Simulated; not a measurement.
Computed results, one entry a study.

```json
{"subject": "SnIrOs, from a guessed structure to a relaxed one", "lattice_ang": [[4.4536, 0.0, 0.0], [-2.2268, 3.8569, 0.0], [0.0, 0.0, 2.8275]], "atoms": [["Ir", 0.6667, 0.3333, 0.0], ["Os", 0.0, 0.0, 0.5], ["Sn", 0.3333, 0.6667, 0.5]], "method": "DFT, PBEsol, plane-wave PAW, files of the set soft_1, scalar-relativistic, no spin, cell and ions relaxed at zero pressure; PAW set soft_1 (and 1 further level or step)", "program": "unnamed code", "settings_of_one_run": "cutoff 420 eV, 8×8×7 k-mesh, Fermi-Dirac occupations, smearing width 0.05 eV, PAW set soft 1", "cost": "2 runs, 23 s in all on 4 threads of Arm Neoverse V2, shared host (the runs of this entry)", "notes": "Bands cross the Fermi level, so it is a metal or semimetal at this level. The electron count is odd, which forces that without spin polarisation or a larger cell. Spin-orbit coupling is left out, which can matter for elements this heavy. The runs have no spin, and magnetism wasn’t tested.", "results": {"space_group_relaxed": "P-6m2", "conventional_cell": "a = 4.454, b = 4.454, c = 2.828 Å; α = 90.0°, β = 90.0°, γ = 120.0°", "volume_per_atom": "16.19 Å³ (guess 18.11)"}}
```

[Logs are printed without paths, hosts, clocks, repeated set-up lines and the standing remarks that a program may print on its own settings, such as how far it seeks lower states.]

[Hosts, paths, dates, database ids (printed as entryN), source tags and the programs' standing remarks are cut or masked in the printed files.]
